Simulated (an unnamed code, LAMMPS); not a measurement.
# N in place of O at several sites of glassy 45P2O5-55ZnO (mol %) (85 atoms), part 2 of 4

At which site of glassy 45P2O5-55ZnO (mol %) (85 atoms) does N in place of O cost least, and what about the site decides it?

unnamed code; Kohn-Sham DFT, PBE, PAW (set soft_2), plane waves.

The cell: 18 P, 11 Zn and 56 O. The quench rate of 500 K/ps far exceeds what a furnace or splat quench reaches. The network of bonds at the start is that of the classical potential that made the cell. Sampling is at Γ alone, for a cell whose shortest periodic width is 11 Å.

So far. Step 2 (Single point at the start): The r.m.s. force at the start is 1.2 eV/Å. Step 3 (Relaxation): The relaxation converged after 27 steps, 9.09 eV below its start, with a largest force component of 0.032 eV/Å.

### 4. Single point at the relaxed geometry

The electronic structure is read at the final geometry, in a run of its own.

Contents of input.yaml:

```yaml
crystal:
  lattice:
    - [10.56003, 0.0, 0.0]
    - [0.0, 10.56003, 0.0]
    - [0.0, 0.0, 10.56003]
  atoms:
    - { symbol: P, position: [0.61716, 0.92555, 0.51979] }
    - { symbol: P, position: [0.37078, 0.31526, 0.41883] }
    - { symbol: P, position: [0.7373, 0.89381, 0.26121] }
    - { symbol: P, position: [0.41379, 0.13558, 0.20663] }
    - { symbol: P, position: [0.59872, 0.3046, 0.84204] }
    - { symbol: P, position: [0.09274, 0.98272, 0.46105] }
    [... 73 atom lines left out ...]
    - { symbol: O, position: [0.0593, 0.85585, 0.40653] }
    - { symbol: O, position: [0.82451, 0.78686, 0.22558] }
    - { symbol: O, position: [0.64931, 0.29025, 0.42961] }
    - { symbol: O, position: [0.84227, 0.29909, 0.27145] }
    - { symbol: O, position: [0.6076, 0.60747, 0.43319] }
    - { symbol: O, position: [0.33292, 0.15508, 0.72724] }
kpoints:
  mp_grid: { grid: [1, 1, 1] }
hamiltonian:
  xc: pbe
scf:
  occupations: { method: fermi_dirac, width: 0.05 }
output:
  forces: true
  stress: true
  populations: true
  dos:
    method: { smearing: { sigma: 0.1 } }
    de: 0.1
    projected: { site_lists: { O: [O], P: [P], Zn: [Zn] } }
  eigenvalues: true
  write_density: true
  write_potential: true
  volumetric_format: npy
```

Command:

```console
$ dft run input.yaml --threads 4 --pin off --max-ram 8192MiB --backend cpu --events-out ev --progress --plain --runs-dir out
```

Numbers of over 12 decimals in the logs are rounded to 6 here.

Log:

```text
[...]
Crystal: 85 atoms, lattice volume = 1177.594 Å³
Basis set: ecut = 420 eV, 22983 PW (Γ), exchange–correlation on 144×144×144 points (8 copies of the dense FFT grid, shifted against one another)
Bands: 364, of which v1, the nominal top of the filled ones, is band 279 counted from 1 (278 counted from 0)
Symmetry: 1 space group operations
[...]
k-points: 1
[...]
SCF iter   1: F=—  HF=-81910.731515 eV  |F-HF|=—  |Δ(HF+E_count)|=         —  Δρ=3.25e-3  dr2=1.78e-1  ethr=1.77e-3  ⟨swp⟩=6.0  Hψ=1686  notcnv=0  defer=73
[...]
SCF iter  10: F=-81910.700484 eV  HF=-81910.700484 eV  |F-HF|=5.07e-8  |Δ(HF+E_count)|=   5.71e-8  Δρ=2.69e-6  dr2=7.17e-8  ethr=1.79e-11  ⟨swp⟩=23.0  Hψ=3789  notcnv=0
SCF 1 converged in 10 iterations: F = -81910.700484 eV  dr2 = 7.17e-8
[...]
WARN: The input density's exchange-correlation potential varies sharply where the density is thin. Do not read a vacuum level from v_tot or v_xc, or from such a field of the output density. On a cell that repeats whose density bears no net charge and no dipole along the vacuum's axis use v_es (v_loc + v_h of the components); [...]
SCF converged after 10 iterations
Free energy (F): -81910.700484 eV
[...]
Internal energy: -81910.700484 eV  (E = F + TS)
E sigma→0 (E₀):  -81910.700484 eV
Fermi energy:    4.954133 eV
[...]
--- Forces (eV/Å), atoms counted from 1 ---
  atom   1  P      0.00263040    -0.02221396    -0.00869201
  atom   2  P     -0.02695449     0.00350970    -0.02155408
  atom   3  P     -0.00354924     0.00058514    -0.02297883
  atom   4  P     -0.01718713    -0.02100577    -0.00650939
  atom   5  P     -0.00040223    -0.02270365     0.01329267
  atom   6  P     -0.02075228    -0.00596516    -0.00389222
  atom   7  P      0.00060893    -0.00231946    -0.00510776
  atom   8  P     -0.02377916     0.01878767    -0.00280566
  atom   9  P      0.00223563     0.02553295    -0.00067104
  atom  10  P      0.03024120    -0.00618658    -0.01672436
  atom  11  P     -0.01610122    -0.00860688    -0.00258608
  atom  12  P     -0.01638754    -0.00636747    -0.00603823
  atom  13  P      0.00420754    -0.00473242     0.01171860
  atom  14  P     -0.00476549     0.00080783     0.02756558
[...]
atom  84  O      0.00647622    -0.01547449    -0.00736121
  atom  85  O      0.00545480    -0.00823949    -0.00047267
  max |Σ_I F_I| component: 7.27e-5 eV/Å
--- Stress (GPa, compression-positive) ---
        1.956697       0.256970       1.030071
        0.256966       1.226466      -0.974602
        1.030072      -0.974598       0.618968
  P = ⅓ Tr σ = 1.2674 GPa (12.674 kbar)
--- Band table (eV) ---
[...]
--- Löwdin populations: 85 sites ---
  site symbol       q [e]
     0      P      2.8171
     1      P      2.8229
     2      P      2.8157
[...]
84      O      6.8493
  spilling = 0.014837 (of n_electrons = 558.000000)
```

It took 15 s on 4 threads of AMD EPYC 7R13 (Zen 3), shared host; peak memory 1.6 GiB; 56 s of CPU time.

The program notes that the exchange-correlation potential is rough where the density is thin.

Read from the output:

| Property | Result |
| --- | --- |
| free energy | -81910.7005 eV |
| free energy per atom | -963.6553 eV/atom |
| SCF cycles | 10 |
| pressure | 1.267 GPa |
| r.m.s. force component | 0.00967 eV/Å |
| longest force | 0.03511 eV/Å |
| Fermi energy | 4.954 eV |
| gap (highest filled to lowest empty level) | 3.048 eV |
| spilling of the projection | 0.01484 |

### 5. N on a site of O, site O46

The site has 1 bonded neighbour (P) at 1.47 Å on average, by cutoffs that count no bonds between two metal atoms or like ions. The change is made in the relaxed cell and the atoms are relaxed again, with spin allowed.

Contents of input.yaml:

```yaml
crystal:
  lattice:
    - [10.56003, 0.0, 0.0]
    - [0.0, 10.56003, 0.0]
    - [0.0, 0.0, 10.56003]
  atoms:
    [... atom lines 1 to 42 left out ...]
    - { symbol: O, position: [0.05355, 0.27023, 0.66921] }
    - { symbol: O, position: [0.05734, 0.48772, 0.76572] }
    - { symbol: O, position: [0.93158, 0.92546, 0.96052] }
    - { symbol: "N", position: [0.56161, 0.18651, 0.90653], spin: 0.6 }
    - { symbol: O, position: [0.46783, 0.35944, 0.77469] }
    - { symbol: O, position: [0.78726, 0.02537, 0.26914] }
    - { symbol: O, position: [0.43603, 0.28867, 0.55543] }
    [... atom lines 50 to 85 left out ...]
magnetization:
  spin_polarized: true
kpoints:
  mp_grid: { grid: [1, 1, 1] }
hamiltonian:
  xc: pbe
scf:
  occupations: { method: fermi_dirac, width: 0.025 }
  lower_state_search: "off"
output:
  forces: true
  eigenvalues: true
relax:
  f_tol: 0.05
  max_steps: 90
```

Log:

```text
Engine: dft, x86_64-unknown-linux-gnu
Pseudopotentials: kind: paw
Pseudopotential: P, paw, valence charge 5, recommended cutoff 420 eV (normal), P.paw
Pseudopotential: Zn, paw, valence charge 12, recommended cutoff 420 eV (normal), Zn.paw
Pseudopotential: O, paw, valence charge 6, recommended cutoff 420 eV (normal), O.paw
Pseudopotential: N, paw, valence charge 5, recommended cutoff 420 eV (normal), N.paw
[... 5 lines on functional and potentials left out ...]
Crystal: 85 atoms, lattice volume = 1177.594 Å³
Basis set: ecut = 420 eV, 22983 PW (Γ), exchange–correlation on 144×144×144 points (8 copies of the dense FFT grid, shifted against one another)
Bands: 365, of which v1, the nominal top of the filled ones, is band 279 counted from 1 (278 counted from 0)
Symmetry: 1 space group operations
Space group: P1 (ITA 1), of the structure as read, at distance tolerance 1.1e-4 Å
Magnetic group: BNS 1.1 (UNI 1), of the structure as read, at distance tolerance 1.1e-4 Å
k-points: 1
[... 9 lines on functional and potentials left out ...]
Initial density: superposition of atomic densities (chi_scale 0.1, normalization cell, long waves kept (reshape's long-wave potential 0.95 eV rms))
Starting moments: Σ|m| = 1.2 μB on 2 of 85 sites
Initial wavefunctions: pseudopotential atomic-orbital guess
Functional: x = pbe(κ = 0.804, μ = 0.219515), c = pbe(β = 0.066725)
SCF iter   1: F=—  HF=-81777.517824 eV  |F-HF|=—  |Δ(HF+E_count)|=         —  Δρ=6.21e-2 (↑6.04e-2 ↓6.21e-2)  dr2=1.76e2  dr2_m=2.73e-1  M=0.473 μB ∫|m|=0.582 μB  β_m=0.30  ethr=3.10e-3  ⟨swp⟩=7.0  Hψ=3483  notcnv=0  defer=36
preconditioner: auto → Kerker (q_TF=auto, 2.408 Å⁻¹)  [metal: Δε(μ)=0.050 eV  Ē_g=16.763 eV  σ=0.025 eV  W_gap=0.46  n_scr=256 (ndim 8)  ℏωp=25.5 eV  f_vac=0.140  D(μ)=16.64/eV (n_scr^D=80)]
spin=Collinear: Kerker preconditioning applied to the charge; magnetization (m = ρ↑ − ρ↓) channel mixes plain (no charge-response kernel on spin).
SCF iter   2: F=—  HF=-81746.147016 eV  |F-HF|=—  |Δ(HF+E_count)|=    3.14e1  Δρ=3.59e-2 (↑3.53e-2 ↓3.59e-2)  dr2=6.83e1  dr2_m=2.69e-1  M=1.000 μB ∫|m|=1.048 μB  β_m=0.30  ethr=3.10e-3  ⟨swp⟩=3.0  Hψ=1374  notcnv=0  defer=164
preconditioner: auto → Resta (q_TF=auto, 2.408 Å⁻¹)  ε∞=3.5  [insulator: Δε(μ)=0.194 eV  Ē_g=16.144 eV  σ=0.025 eV  W_gap=0.96  n_scr=256 (ndim 8)  ℏωp=25.5 eV  f_vac=0.142  D(μ)=1.58/eV (n_scr^D=0)  ε∞_Penn≈3.5]
spin=Collinear: Resta preconditioning applied to the charge; magnetization (m = ρ↑ − ρ↓) channel mixes plain (no charge-response kernel on spin).
SCF iter   3: F=—  HF=-81729.390414 eV  |F-HF|=—  |Δ(HF+E_count)|=    1.68e1  Δρ=1.60e-2 (↑1.51e-2 ↓1.60e-2)  dr2=1.55e1  dr2_m=1.55e-1  M=1.000 μB ∫|m|=1.034 μB  β_m=0.30  ethr=3.10e-3  ⟨swp⟩=4.0  Hψ=1142  notcnv=0  defer=164
[...]
relax step  32: F+E_penalty+E_count = -81726.80163420 eV  Δ(F+E_penalty+E_count) = -2.504e-2 eV  max|allowed force component| = 3.635e-1 eV/Å  Δτ_max = 0.0454 Å  (14 SCF iters, dr2 threshold 9.68e-5 eV, accepted)
[...]
spin=Collinear: Resta preconditioning applied to the charge; magnetization (m = ρ↑ − ρ↓) channel mixes plain (no charge-response kernel on spin).
[...]
Step cancelled. What follows is not a result of the run: it is the report of the last solve that finished, which converged after 14 SCF iterations.
Magnetization: 0.9924 μB (278.9962 up, 278.0038 down)
Absolute magnetization: 1.1032 μB (∫|ρ↑−ρ↓|, with the PAW one-centre terms)
Spin contamination: 0.0030 ħ² per cell (⟨S²⟩ above its minimum at these occupations)
Per-site moments (μB) at R_I (Å): [(9.206691172432207e-7, 0.616218), (-1.2340517323511449e-5, 0.612705), (-0.000123865, 0.624043), (-6.806164677508656e-6, 0.611618), (-2.0433793291565005e-5, 0.615635), [...]
Free energy (F): -81726.801634 eV
Harris-Foulkes:  -81726.801635 eV  (|F-HF|=9.19e-7)
Internal energy: -81726.762728 eV  (E = F + TS)
E sigma→0 (E₀):  -81726.782181 eV
Entropy (-TS):   -0.038907 eV (-0.458 meV/atom)
Fermi energy:    2.963500 eV
--- Per-component energies (eV) ---
  E_band       = -2305.854874
  E_kinetic    = 12703.468899
  E_local      = -54693.039650  (includes V_loc(G=0)·N_el)
  E_nonlocal   = 10070.286166
  E_hartree    = 21589.732213
  E_xc         = -6741.544008
  E_vxc        = -6930.308236  (∫ρ·V_xc dr)
  E_paw        = -39271.070311  (= ΣΔE_a)
  E_vpaw       = -6635.866532  (= ΣTr[D̂ρ^β])
  E_aug_tail   = 0.133454  (compensation charges beyond the density's cutoff)
  E_ewald      = -25384.729489
  E_smearing   = -0.038907  (= −TS)
  E_closure    = -0.000000  (closes the sum)
  Σ components = -81726.801634   (vs F -81726.801634, Δ=0.00e0)
--- Forces (eV/Å), atoms counted from 1 ---
  atom   1  P      0.03956653     0.01939299    -0.00049797
  atom   2  P      0.06152250     0.06277903    -0.00401293
  atom   3  P     -0.05866248     0.04677290    -0.04029519
  atom   4  P     -0.00236020     0.04965715     0.01823871
  atom   5  P     -0.05266688    -0.30064940     0.19970885
  atom   6  P     -0.02233328    -0.02348850     0.02164235
  atom   7  P      0.01406478    -0.05539346    -0.01043027
  atom   8  P     -0.04796657    -0.02047056    -0.06956681
[...]
atom  13  P     -0.02134475     0.01521093     0.00546119
  atom  14  P      0.03652198    -0.00133015    -0.01410183
[...]
atom  84  O     -0.01511778    -0.00862254    -0.03671559
  atom  85  O      0.04693261    -0.01847307     0.00903522
  max |Σ_I F_I| component: 3.25e-4 eV/Å
--- Band table (eV) ---
  k-point 0 ↑: bands = ["-19.7808", "-19.6130", "-19.0684", "-18.9697", [... 349 levels ...], "12.8800", "12.8980", "12.9456", "12.9616", "12.9801", "13.0977", "13.1358", "13.1983", "13.2394", "13.3172", "13.3739", "13.4139"]
  k-point 0 ↓: bands = ["-19.7800", "-19.6126", "-19.0677", "-18.9691", [... 349 levels ...], "12.8943", "12.9033", "12.9536", "12.9670", "12.9899", "13.1039", "13.1442", "13.2071", "13.2462", "13.3229", "13.3818", "13.4187"]
End of that report.
Error: SIGTERM received: cancelled by the caller after 13 completed SCF iterations
```

It took 17 min on 4 threads; peak memory 2.6 GiB.

The relaxation was stopped at its limit after 32 steps, 2.77 eV below its start, with a largest force component of 0.36 eV/Å.

The surroundings of the N atom, after relaxation, nearest first, numbered as they follow in the input and with coordinates relative to it.

| atom | x | y | z | distance (Å) | bonds |
| --- | --- | --- | --- | --- | --- |
| N46 | 0.00 | 0.00 | 0.00 | 0.00 | 2 |
| P11 | 0.26 | -1.36 | 0.71 | 1.56 | 4 |
| P5 | 0.63 | 0.87 | -1.15 | 1.57 | 4 |
| O47 | -0.73 | 1.45 | -1.87 | 2.48 | 2 |
| O36 | -0.02 | -1.05 | 2.31 | 2.54 | 2 |
| O50 | 1.31 | 2.16 | -0.55 | 2.59 | 2 |
| O76 | 1.83 | -1.72 | 0.66 | 2.60 | 2 |
| O79 | -0.60 | -2.53 | 0.30 | 2.62 | 2 |
| O38 | 1.51 | 0.32 | -2.23 | 2.71 | 2 |
| O85 | -2.27 | -0.72 | -1.71 | 2.93 | 2 |

The column of bonds counts only the pairs O-P within 2.08 Å, O-Zn within 2.50 Å, P-N within 1.98 Å; other neighbours, such as metal atoms beside each other in a compound, aren't counted, and periodic images can show an atom twice.

The largest move is 1.30 Å, by P11.

(Part 2 of 4 ends here.)

[Logs are printed without paths, hosts, clocks, repeated set-up lines and the standing remarks that a program may print on its own settings, such as how far it seeks lower states.]

[Hosts, paths, dates, database ids (printed as entryN), source tags and the programs' standing remarks are cut or masked in the printed files.]
